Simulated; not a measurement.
## TeWS (2H monolayer (Janus)): the gap up the ladder of methods

Wanted: a ladder of band gaps for TeWS (2H monolayer (Janus)), from density functionals to G0W0.

Main program and level: unnamed code; density functionals, hybrids and G0W0, plane waves, PAW.

## 1. The structure

The cell holds 3 atoms: 1 W, 1 S and 1 Te. Its edges and angles: a = 3.317 Å, b = 3.317 Å, c = 30.000 Å, α = 90.0°, β = 90.0°, γ = 120.0°. Vacuum lies along c.

The structure was relaxed with PBEsol. The runs that relaxed it are not among those shown. Spin-orbit coupling is left out unless a step names it. The Coulomb interaction is cut off across the vacuum.

The logs state that the PAW files were generated under PBE.

## 2. PBEsol on the 6×6×1 mesh

Levels along a band path and on the mesh show where this functional puts the band edges.

This step: DFT, PBEsol, plane waves, PAW; PAW set soft_1.

Contents of input.yaml:

```yaml
crystal:
  lattice:
    - [3.3167093228, 0.0, 0.0]
    - [-1.6583546614, 2.8723545305, 0.0]
    - [0.0, 0.0, 30.0]
  atoms:
    - { symbol: W, position: [0.3333333333, 0.6666666667, 0.5071411286] }
    - { symbol: S, position: [0.6666666667, 0.3333333333, 0.5563709437] }
    - { symbol: Te, position: [0.6666666667, 0.3333333333, 0.4436290563] }
  periodic: [true, true, false]
kpoints:
  mp_grid: { grid: [6, 6, 1] }
  band_path:
    path:
      - [0, 0, 0]
      - [0.5, 0, 0]
      - [0.3333333333333, 0.3333333333333, 0]
      - [0, 0, 0]
    npoints: 10
hamiltonian:
  xc: pbesol
  pseudopotentials: { kind: paw, paw: { folder: soft_1 }, xc_functional: pbe }
scf:
  occupations: { method: fermi_dirac, width: 0.02 }
  n_extra_bands: 5
output:
  eigenvalues: true
  write_density: true
  write_potential: true
  elf: true
  volumetric_format: npy
```

Launch:

```sh
> dft run input.yaml --threads 4 --pin off --max-ram 17510MiB --backend cpu --events-out ev --progress --plain --runs-dir out
```

Numbers of over 12 decimals in the logs are rounded to 6 here.

The program printed:

```text
scf.n_extra_bands = 5 over 18 filled bands (N_el = 36.0): the run solves 23 bands
Engine: dft, aarch64-unknown-linux-gnu
Pseudopotentials: kind: paw
Pseudopotential: W, paw, valence charge 14, recommended cutoff 420 eV (normal), soft_1/W.paw
Pseudopotential: S, paw, valence charge 6, recommended cutoff 420 eV (normal), soft_1/S.paw
Pseudopotential: Te, paw, valence charge 16, recommended cutoff 420 eV (normal), soft_1/Te.paw
Functional definition: PBEsol
  exchange = pbesol_x
  correlation = pbesol_c
Crystal: 3 atoms, lattice volume = 285.803 Å³
Basis set: ecut = 420 eV, 5657 PW (Γ)
Bands: 23, of which v1, the nominal top of the filled ones, is band 18 counted from 1 (17 counted from 0)
Symmetry: 6 space group operations
Space group: P3m1 (ITA 156), of the structure as read, at distance tolerance 6.6e-5 Å
k-points: 7 of 36 (time reversal used)
Non-local potential: W, projectors of the file, l = 0: 3, l = 1: 2, l = 2: 2, l = 3: 1
Non-local potential: S, projectors of the file, l = 0: 2, l = 1: 2, l = 2: 1
Non-local potential: Te, projectors of the file, l = 0: 2, l = 1: 2, l = 2: 2, l = 3: 1
PAW form: soft (Blöchl's): semilocal exchange-correlation on the pseudo side does not see the compensation charge
PAW frozen core: W, regenerated for the run's functional, and the local potential with it (the file was generated under x = pbe(κ = 0.804, μ = 0.219515), c = pbe(β = 0.066725))
PAW frozen core: S, regenerated for the run's functional, and the local potential with it (the file was generated under x = pbe(κ = 0.804, μ = 0.219515), c = pbe(β = 0.066725))
PAW frozen core: Te, regenerated for the run's functional, and the local potential with it (the file was generated under x = pbe(κ = 0.804, μ = 0.219515), c = pbe(β = 0.066725))
PAW one-centre angular grid: W, 590 points (default); XC on 64 Gauss nodes
PAW one-centre angular grid: S, 110 points (default); XC on 64 Gauss nodes
PAW one-centre angular grid: Te, 590 points (default); XC on 64 Gauss nodes
Initial density: superposition of atomic densities (neutral atoms: chi_scale 0, normalization atom)
Initial wavefunctions: pseudopotential atomic-orbital guess
Functional: x = pbesol(κ = 0.804, μ = 0.123457), c = pbesol(β = 0.046)
SCF iter   1: F=—  HF=-18045.850232 eV  |F-HF|=—  |Δ(HF+E_count)|=         —  Δρ=1.70e-2  dr2=3.59e0  ethr=3.10e-3  ⟨swp⟩=18.4  Hψ=1554  notcnv=0
preconditioner: auto → Resta (q_TF=auto, 1.932 Å⁻¹)  ε∞=2.1  [insulator: Δε(μ)=1.354 eV  Ē_g=8.748 eV  σ=0.020 eV  W_gap=1.00  n_scr=18 (ndim 8)  ℏωp=9.3 eV  f_vac=0.748  D(μ)=0.00/eV (n_scr^D=0)  ε∞_Penn≈2.1  vacuum switching on, ρ_ref=5.6e-3 e/Å³]
SCF iter   2: F=—  HF=-18046.162971 eV  |F-HF|=—  |Δ(HF+E_count)|=   3.13e-1  Δρ=1.69e-2  dr2=1.03e1  ethr=3.10e-3  ⟨swp⟩=6.1  Hψ=516  notcnv=0  defer=7  recentre
SCF iter   3: F=—  HF=-18045.457177 eV  |F-HF|=—  |Δ(HF+E_count)|=   7.06e-1  Δρ=1.05e-2  dr2=1.02e0  ethr=3.10e-3  ⟨swp⟩=5.3  Hψ=432  notcnv=0  defer=5
SCF iter   4: F=—  HF=-18045.299959 eV  |F-HF|=—  |Δ(HF+E_count)|=   1.57e-1  Δρ=2.91e-3  dr2=2.37e-2  ethr=2.84e-3  ⟨swp⟩=3.7  Hψ=291  notcnv=0  defer=6
SCF iter   5: F=—  HF=-18045.304654 eV  |F-HF|=—  |Δ(HF+E_count)|=   4.70e-3  Δρ=1.32e-3  dr2=8.78e-3  ethr=6.59e-5  ⟨swp⟩=4.3  Hψ=439  notcnv=0  defer=7
SCF iter   6: F=—  HF=-18045.302722 eV  |F-HF|=—  |Δ(HF+E_count)|=   1.93e-3  Δρ=4.06e-4  dr2=3.88e-4  ethr=2.44e-5  ⟨swp⟩=3.7  Hψ=367  notcnv=0  defer=7
SCF iter   7: F=—  HF=-18045.302885 eV  |F-HF|=—  |Δ(HF+E_count)|=   1.63e-4  Δρ=1.39e-4  dr2=6.21e-5  ethr=1.08e-6  ⟨swp⟩=2.9  Hψ=299  notcnv=0  defer=7
SCF iter   8: F=—  HF=-18045.302884 eV  |F-HF|=—  |Δ(HF+E_count)|=   1.57e-6  Δρ=6.50e-5  dr2=1.50e-5  ethr=1.72e-7  ⟨swp⟩=3.1  Hψ=359  notcnv=0  defer=7
SCF iter   9: F=—  HF=-18045.302887 eV  |F-HF|=—  |Δ(HF+E_count)|=   3.16e-6  Δρ=1.46e-5  dr2=1.46e-6  ethr=4.17e-8  ⟨swp⟩=4.3  Hψ=363  notcnv=0  defer=7
SCF iter  10: F=—  HF=-18045.302888 eV  |F-HF|=—  |Δ(HF+E_count)|=   8.29e-7  Δρ=4.64e-6  dr2=1.08e-7  ethr=4.06e-9  ⟨swp⟩=3.4  Hψ=308  notcnv=0  defer=7
SCF iter  11: F=-18045.302888 eV  HF=-18045.302888 eV  |F-HF|=8.26e-9  |Δ(HF+E_count)|=   1.32e-7  Δρ=2.37e-6  dr2=2.15e-8  ethr=2.78e-10  ⟨swp⟩=16.0  Hψ=672  notcnv=0
SCF 1 converged in 11 iterations: F = -18045.302888 eV  dr2 = 2.15e-8
[...]
NSCF: frozen V_eff on 31 k-points
WARN: The output density's exchange-correlation potential varies sharply where the density is thin. Do not read a vacuum level from v_tot or v_xc, or from such a field of the output density. On a cell that repeats whose density bears no net charge and no dipole along the vacuum's axis use v_es (v_loc + v_h of the components); under efield.dipole_correction with no amplitude use v_es + v_field, which holds any externa [...]
SCF converged after 11 iterations
Free energy (F): -18045.302888 eV
Harris-Foulkes:  -18045.302888 eV  (|F-HF|=8.26e-9)
Internal energy: -18045.302888 eV  (E = F + TS)
E sigma→0 (E₀):  -18045.302888 eV
Fermi energy:    -4.421524 eV
--- Per-component energies (eV) ---
  E_band       = -1020.300585
  E_kinetic    = 702.419082
  E_local      = -75207.004006  (includes V_loc(G=0)·N_el)
  E_nonlocal   = 81.377896
  E_hartree    = 37195.640520
  E_xc         = -476.040954
  E_vxc        = -416.459500  (∫ρ·V_xc dr)
  E_paw        = -13638.078528  (= ΣΔE_a)
  E_vpaw       = -571.893034  (= ΣTr[D̂ρ^β])
  E_aug_tail   = 0.000231  (compensation charges beyond the density's cutoff)
  E_ewald      = 33295.724253
  E_core_change = 0.658618  (= ΣΔE_core)
  E_smearing   = -0.000000  (= −TS)
  E_closure    = -0.000000  (closes the sum)
  Σ components = -18045.302888   (vs F -18045.302888, Δ=0.00e0)
--- Band table (eV; the first three rows and the last of 7) ---
  k-point 0: bands = [... 14 lower, -7.8830, -5.9751, -5.9751, -5.0863, -2.2812 (-2.2812°), -2.2812 (-2.2812°), -1.3575, -1.2203, ... 1 higher]
  k-point 1: bands = [... 14 lower, -7.8291, -6.6765, -6.2384, -5.3633, -2.9866, -2.3422, -2.2921, -1.3421, ... 1 higher]
  k-point 2: bands = [... 14 lower, -8.1107, -7.2800, -6.1789, -5.9948, -3.4579, -2.8332, -1.6653, -0.8762, ... 1 higher]
  k-point 6: bands = [... 14 lower, -8.7685, -8.6077, -7.2905, -5.3804, -3.6988, -2.6186, -1.6323, -0.3556, ... 1 higher]
  ° read free of the cell's end (the report's vacuum.weakly_bound_levels)
```

Run time: 3.6 s. Hardware: 4 threads of Arm Neoverse V2, shared host; peak memory 0.54 GiB.

This step gave:

```
filled bands                    : 18
gap                             : 1.341 eV
valence top at                  : Γ
conduction bottom at            : k = (0.200, 0.200, 0.000)
least direct gap                : 1.682 eV
cell height                     : 30.00 Å
thickness between outer atoms   : 3.382 Å
ionisation potential (top face) : 5.774 eV
electron affinity (top face)    : 4.433 eV
```

Over mesh and path the gap is 1.341 eV, from k = Γ to k = (0.200, 0.200, 0.000). The least direct gap found is 1.682 eV, at k = (0.333, 0.333, 0.000). On the 6×6×1 mesh alone the same run gives 1.368 eV, so that mesh misses an edge of PBEsol: 1.368 − 1.341 = +0.027 eV. The program's warnings for this run: xc potential rough in thin density.

## 3. PBEsol+SOC on the 9×9×1 mesh

This run has two-component orbitals with spin-orbit coupling.

This step: DFT, PBEsol with spin-orbit coupling, plane waves, PAW; PAW set soft_1.

Changes to input.yaml since step 2:

```diff
@@ -11,3 +11,3 @@
 kpoints:
-  mp_grid: { grid: [6, 6, 1] }
+  mp_grid: { grid: [9, 9, 1] }
   band_path:
@@ -21,11 +21,10 @@
   xc: pbesol
-  pseudopotentials: { kind: paw, paw: { folder: soft_1 }, xc_functional: pbe }
+  pseudopotentials: { kind: paw_fr, paw: { folder: soft_1 }, xc_functional: pbe }
 scf:
-  occupations: { method: fermi_dirac, width: 0.02 }
-  n_extra_bands: 5
+  occupations: { method: fixed }
+  n_extra_bands: 10
+magnetization:
+  noncollinear: true
+  spin_orbit: true
 output:
   eigenvalues: true
-  write_density: true
-  write_potential: true
-  elf: true
-  volumetric_format: npy
```

The program printed:

```text
[...]
non-collinear run that drives no moment, with spin-orbit: no starting moment large enough to seed its density (crystal.atoms[].spin), no starting occupations that ask for one, no magnetisation constraint and no magnetic field, so the semilocal B_xc is pinned to zero
Crystal: 3 atoms, lattice volume = 285.803 Å³
Basis set: ecut = 420 eV, 5657 PW (Γ)
Bands: 46, of which v1, the nominal top of the filled ones, is band 36 counted from 1 (35 counted from 0)
Symmetry: 6 space group operations + 6 with time reversal
[...]
k-points: 12 of 81 (time reversal used)
Projection manifold: j_resolved (fully-relativistic pseudo-atomic orbitals)
[...]
Absolute magnetization: 0.0000 μB (∫|m|)
  site 0: m = (+0.0000, +0.0000, +0.0000) μB, |m| = 0.0000 μB  (R = 1.00 Å)
  site 1: m = (+0.0000, +0.0000, +0.0000) μB, |m| = 0.0000 μB  (R = 1.00 Å)
  site 2: m = (+0.0000, +0.0000, +0.0000) μB, |m| = 0.0000 μB  (R = 1.11 Å)
Free energy (F): -18072.085456 eV
[...]
Internal energy: -18072.085456 eV  (E = F + TS)
E sigma→0 (E₀):  -18072.085456 eV
Fermi energy:    -5.037556 eV
[...]
--- Band table (eV; the first three rows and the last of 12) ---
  k-point 0: bands = [... 32 lower, -5.8576, -5.8576, -5.0376, -5.0376, -2.3053 (-2.3053°), -2.3053 (-2.3053°), -2.2497 (-2.2497°), -2.2497 (-2.2497°), ... 6 higher]
  k-point 1: bands = [... 32 lower, -6.1261, -6.0284, -5.1823, -5.0948, -2.6157, -2.4632 (-2.4632°), -2.2679 (-2.2679°), -2.2331 (-2.2331°), ... 6 higher]
  k-point 2: bands = [... 32 lower, -6.2811, -6.1590, -5.6754, -5.6060, -3.4763, -3.2795, -2.5713, -2.5391, ... 6 higher]
  k-point 11: bands = [... 32 lower, -7.3353, -7.2699, -5.5656, -5.1605, -3.7286, -3.6960, -2.5935, -2.5856, ... 6 higher]
  ° read free of the cell's end (the report's vacuum.weakly_bound_levels)
[key lines of the parts left out:]
SCF converged after 10 iterations
Magnetization: |M| = 0.0000 μB,  M = (+0.0000, +0.0000, +0.0000) μB
```

Elapsed: 25 s, on 4 threads; peak memory 1.3 GiB.

This step gave:

```yaml
filled_bands: 36
gap: 1.208 eV
valence_top_at: k = (0.050, 0.000, 0.000)
conduction_bottom_at: k = (0.200, 0.200, 0.000)
least_direct_gap: 1.432 eV
cell_height: 30.00 Å
thickness_between_outer_atoms: 3.382 Å
ionisation_potential_top_face: 5.716 eV
electron_affinity_top_face: 4.508 eV
```

Over mesh and path the gap is 1.208 eV, from k = (0.050, 0.000, 0.000) to k = (0.200, 0.200, 0.000). The least direct gap found is 1.432 eV, at k = (0.333, 0.333, 0.000). On the 9×9×1 mesh alone the same run gives 1.291 eV, so that mesh misses an edge of PBEsol+SOC: 1.291 − 1.208 = +0.083 eV. PBEsol+SOC against PBEsol: 1.208 − 1.341 = −0.133 eV. The runs also differ in mesh (6×6×1 and 9×9×1), and the valence top lies at another k point, so how much of this comes from spin-orbit coupling alone is not known.

## 4. HSE06 on the 6×6×1 mesh

HSE06 mixes in a quarter of exact exchange at short range.

This step: DFT, HSE06, plane waves, PAW; PAW set soft_1.

input.yaml, the sections that differ from step 3:

```yaml
kpoints:
  mp_grid: { grid: [6, 6, 1] }
  band_path:
    path:
      - [0.0, 0.0, 0.0]
      - [0.5, 0.0, 0.0]
      - [0.3333333333, 0.3333333333, 0.0]
      - [0.2, 0.2, 0.0]
    npoints: 1
hamiltonian:
  xc: hse06
  pseudopotentials: { kind: paw, paw: { folder: soft_1 } }
scf:
  occupations: { method: fixed }
  n_extra_bands: 5
  convergence: { dr2_threshold: 1.0e-10 }
# crystal, output: as in step 3
# magnetization: removed
```

The program printed:

```text
[...]
davidson cushion auto → on  (no smearing: the cushion is to keep the highest requested band from converging to the state above it; pin scf.eigensolver.cushion to override)
Crystal: 3 atoms, lattice volume = 285.803 Å³
Basis set: ecut = 420 eV, 5657 PW (Γ)
Bands: 23, of which v1, the nominal top of the filled ones, is band 18 counted from 1 (17 counted from 0)
Symmetry: 6 space group operations
[...]
k-points: 7 of 36 (time reversal used)
[...]
k-point 0: bands = [... 14 lower, -8.5636, -6.4000, -6.4000, -5.4145, -1.9282, -1.9282, -1.3013, -0.8465, ... 1 higher]
  k-point 1: bands = [... 14 lower, -8.5174, -7.1959, -6.6982, -5.7537, -2.7287, -1.9862, -1.9619, -0.9224, ... 1 higher]
  k-point 2: bands = [... 14 lower, -8.8535, -7.9049, -6.6615, -6.4676, -3.2232, -2.5600, -1.2341, -0.3759, ... 1 higher]
  k-point 6: bands = [... 14 lower, -9.6111, -9.3918, -7.9684, -5.6770, -3.5046, -2.3160, -1.2166, 0.1358, ... 1 higher]
  the weakly bound empty levels are not read free of the cell's end (exact_exchange)
[key lines of the parts left out:]
Free energy (F): -18274.992378 eV
Fermi energy:    -5.414454 eV
```

The job ended after 52 s (4 threads; peak memory 3.9 GiB).

Numbers from this step:

* gap: 1.851 eV
* valence top at: Γ
* conduction bottom at: k = (0.200, 0.200, 0.000)
* least direct gap: 2.172 eV
* ionisation potential (top face): 6.172 eV
* electron affinity (top face): 4.321 eV
* exact-exchange fraction: 0.25

Over mesh and listed points the gap is 1.851 eV, from k = Γ to k = (0.200, 0.200, 0.000). The least direct gap found is 2.172 eV, at k = (0.333, 0.333, 0.000). On the 6×6×1 mesh alone the same run gives 1.888 eV, so that mesh misses an edge of HSE06: 1.888 − 1.851 = +0.037 eV. HSE06 against PBEsol: 1.851 − 1.341 = +0.510 eV, with the same mesh, files and cutoff, and both edges at the same k points.

## 5. PBE0 on the 6×6×1 mesh

PBE0 mixes in a quarter of exact exchange at all distances.

This step: DFT, PBE0, plane waves, PAW; PAW set soft_1.

Changes to input.yaml since step 4:

```diff
@@ -20,3 +20,3 @@
 hamiltonian:
-  xc: hse06
+  xc: pbe0
   pseudopotentials: { kind: paw, paw: { folder: soft_1 } }
@@ -25,4 +25,7 @@
   n_extra_bands: 5
-  convergence: { dr2_threshold: 1.0e-10 }
 output:
   eigenvalues: true
+  write_density: true
+  write_potential: true
+  elf: true
+  volumetric_format: npy
```

The program printed:

```text
[...]
Crystal: 3 atoms, lattice volume = 285.803 Å³
Basis set: ecut = 420 eV, 5657 PW (Γ)
Bands: 23, of which v1, the nominal top of the filled ones, is band 18 counted from 1 (17 counted from 0)
Symmetry: 6 space group operations
[...]
k-points: 7 of 36 (time reversal used)
[...]
k-point 0: bands = [... 14 lower, -8.9620, -6.7530, -6.7530, -5.7632, -1.5754, -1.5754, -1.0652, -0.4720, ... 1 higher]
  k-point 1: bands = [... 14 lower, -8.9133, -7.5560, -7.0584, -6.1081, -2.3841, -1.6298, -1.6060, -0.5494, ... 1 higher]
  k-point 2: bands = [... 14 lower, -9.2406, -8.2844, -7.0371, -6.8222, -2.8714, -2.2099, -0.8646, 0.0050, ... 1 higher]
  k-point 6: bands = [... 14 lower, -10.0098, -9.7865, -8.3463, -6.0125, -3.1797, -1.9627, -0.8344, 0.5015, ... 1 higher]
  the weakly bound empty levels are not read free of the cell's end (exact_exchange)
[key lines of the parts left out:]
Free energy (F): -18271.860148 eV
Fermi energy:    -5.763234 eV
```

The job ended after 52 s (4 threads; peak memory 3.9 GiB).

Numbers from this step:

| Property | Result |
| --- | --- |
| gap | 2.533 eV |
| valence top at | Γ |
| conduction bottom at | k = (0.200, 0.200, 0.000) |
| least direct gap | 2.833 eV |
| ionisation potential (top face) | 6.528 eV |
| electron affinity (top face) | 3.995 eV |
| exact-exchange fraction | 0.25 |

Over mesh and listed points the gap is 2.533 eV, from k = Γ to k = (0.200, 0.200, 0.000). The least direct gap found is 2.833 eV, at k = (0.333, 0.333, 0.000). On the 6×6×1 mesh alone the same run gives 2.569 eV, so that mesh misses an edge of PBE0: 2.569 − 2.533 = +0.036 eV. PBE0 against HSE06: 2.533 − 1.851 = +0.682 eV, with the same mesh, files and cutoff, and both edges at the same k points. The program's warnings for this run: xc potential rough in thin density.

## 6. G0W0@PBEsol, 6×6×1 mesh, 554 empty bands, screening to 90 eV, PAW set soft_1 files

G0W0 replaces the xc potential by a self-energy built once from the orbitals of the start. Levels are corrected in the window of bands that the input names, at points of the mesh.

This step: G0W0 on PBEsol, plane waves, PAW; PAW set soft_1.

Contents of input.yaml:

```yaml
crystal:
  lattice:
    - [3.3167093228, 0.0, 0.0]
    - [-1.6583546614, 2.8723545305, 0.0]
    - [0.0, 0.0, 30.0]
  atoms:
    - { symbol: W, position: [0.3333333333, 0.6666666667, 0.5071411286] }
    - { symbol: S, position: [0.6666666667, 0.3333333333, 0.5563709437] }
    - { symbol: Te, position: [0.6666666667, 0.3333333333, 0.4436290563] }
  periodic: [true, true, false]
kpoints:
  mp_grid: { grid: [6, 6, 1] }
hamiltonian:
  xc: pbesol
  pseudopotentials: { kind: paw, paw: { folder: soft_1 }, xc_functional: pbe }
scf:
  occupations: { method: fixed }
  convergence: { dr2_threshold: 1.0e-10 }
gw:
  n_empty_bands: 554
  ecut_chi: 90.0
  qp_bands: [v2, c2]
  qp_kpoints: band_edges
  screening: { model: contour_deformation }
```

The program printed:

```text
[...]
Crystal: 3 atoms, lattice volume = 285.803 Å³
Basis set: ecut = 420 eV, 5657 PW (Γ)
Bands: 22, of which v1, the nominal top of the filled ones, is band 18 counted from 1 (17 counted from 0)
Symmetry: 6 space group operations
[...]
k-points: 7 of 36 (time reversal used)
[...]
1    20     -2.3419   -13.2235    -4.1003   -17.8573  0.7237    -1.7976    -1.8085  root
[...]
6    17     -7.2902   -18.8660     2.1520   -16.3259  0.7064    -7.6794    -7.6782  root
     6    18     -5.3801   -17.8174     0.3418   -17.3425  0.7273    -5.5136    -5.5132  root
     6    19     -3.6985   -15.2265    -3.7347   -19.5152  0.7206    -3.1355    -3.1446  root
     6    20     -2.6183   -13.0126    -3.9297   -17.4595  0.7270    -2.0911    -2.1011  root
[key lines of the parts left out:]
SCF converged after 14 iterations
Free energy (F): -18045.302888 eV
Fermi energy:    -5.085951 eV
```

Wall time 5.7 min (4 threads); peak memory 5.6 GiB.

This step gave:

| Quantity | Value |
| --- | --- |
| bands summed | 572 |
| plane waves in the screening matrix | 593 |
| G0W0 gap over the corrected points | 2.074 eV |
| k of the valence top | 0, 0, 0 |
| k of the conduction bottom | 0.1667, 0.1667, 0 |
| starting gap on the mesh | 1.368 eV |
| Z at the valence top | 0.7231 |
| Z at the conduction bottom | 0.7365 |
| least direct G0W0 gap over the corrected points | 2.369 eV |

Over all 7 irreducible mesh points the G0W0 gap is 2.074 eV, from k = Γ to k = (0.167, 0.167, 0.000). The PBEsol gap of this run on the mesh is 1.368 eV. The two states that bound the G0W0 gap lie that far apart at the start, so the correction of the gap is 2.074 − 1.368 = +0.706 eV.

(Continued in part 2 of 2.)

[Paths, hosts, dates, memory and timing lines, banners, echoed tables and standing remarks are left out of the program output.]

[Logs are printed without paths, hosts, clocks, repeated set-up lines and the standing remarks that a program may print on its own settings, such as how far it seeks lower states.]

[Runs of the session that timed out or met a known fault of the program may be left out.]

[Cells called generated may have been cut or substituted from an entry of the Crystallography Open Database or the Materials Project.]

[Hosts, paths, dates, database ids (printed as entryN), source tags and the programs' standing remarks are cut or masked in the printed files.]
